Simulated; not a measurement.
Records of electronic-structure calculations. Some values are withheld and marked by numbers in brackets.

### H-terminated Si(111) with 3 oxygen atoms in back bonds of a 2×2 cell: bands and core levels

The cell holds 35 atoms: 8 H, 24 Si and 3 O. Cell: a = 7.679 Å, b = 7.679 Å, c = 24.784 Å, α = 90.0°, β = 90.0°, γ = 60.0°. It derives from Si. How the cell was made: terminated face; group: H; share of top atoms: 0.25; rest: H; oxygen in back bonds: 3; lower face: H.; then relaxed. Regions: ad, 7 atoms (4 H and 3 O); L1, 4 atoms (4 Si); L2, 4 atoms (4 Si); L3, 4 atoms (4 Si); mid, 4 atoms (4 Si); rest, 12 atoms (8 Si and 4 H). Vacuum lies along c.

| Property | Result |
| --- | --- |
| method | DFT, PBE, plane-wave PAW, scalar-relativistic; PAW set soft_1 |
| program | unnamed code |
| settings of one run | cutoff 420 eV, 3×3×1 k-mesh, Fermi-Dirac occupations, smearing width 0.02 eV, photon energies (21.2, 40.8, 600, 1486.7, 9251.7) eV, gaussian fwhm 0.45 eV, lorentzian fwhm at zero 0.1 eV, sample temperature 20 K, light unpolarised, analyser angle 54.7 deg from the beam (unpolarised) or the polarisation (linear), emission gaussian fwhm 0.2 eV, DOS method Gaussian, spectral half width 0.08 eV, supercell matrix ([2, 0, 0], [0, 2, 0], [0, 0, 1]), paw, dipole on, PAW set soft 1 |
| cost | 3 runs, 10 min in all on 4 threads of Intel Xeon at 2.50GHz (Skylake/Cascade Lake), shared host (the runs of this entry) |
| notes | The program’s warnings: xc potential rough in thin density. The affinity uses the Kohn–Sham gap, which is too small, so the true affinity is lower and the true ionisation potential usually higher. |
| ionisation potential | [2] |
| electron affinity (Kohn–Sham) | [1] |

**Question.** What are the withheld values?

[1] electron affinity (Kohn–Sham) (Si24H8O3): 3.94 eV (slab's lowest empty level against the upper vacuum). The valence top of H-terminated Si(111) with 3 oxygen atoms in back bonds of a 2×2 cell lies 5.02 eV (upper face; lower face 4.77 eV) below the vacuum and the lowest empty level 3.94 eV below the vacuum of the upper face.
[2] ionisation potential (Si24H8O3): 5.02 eV (upper face; lower face 4.77 eV). The valence top of H-terminated Si(111) with 3 oxygen atoms in back bonds of a 2×2 cell lies 5.02 eV (upper face; lower face 4.77 eV) below the vacuum and the lowest empty level 3.94 eV below the vacuum of the upper face.

[Hosts, paths, dates, database ids (printed as entryN), source tags and the programs' standing remarks are cut or masked in the printed files.]

[Maps of the electrostatic potential energy from the program leave out the sawtooth potential of an applied field or a dipole correction, so their vacuum need not be flat; work functions include it.]
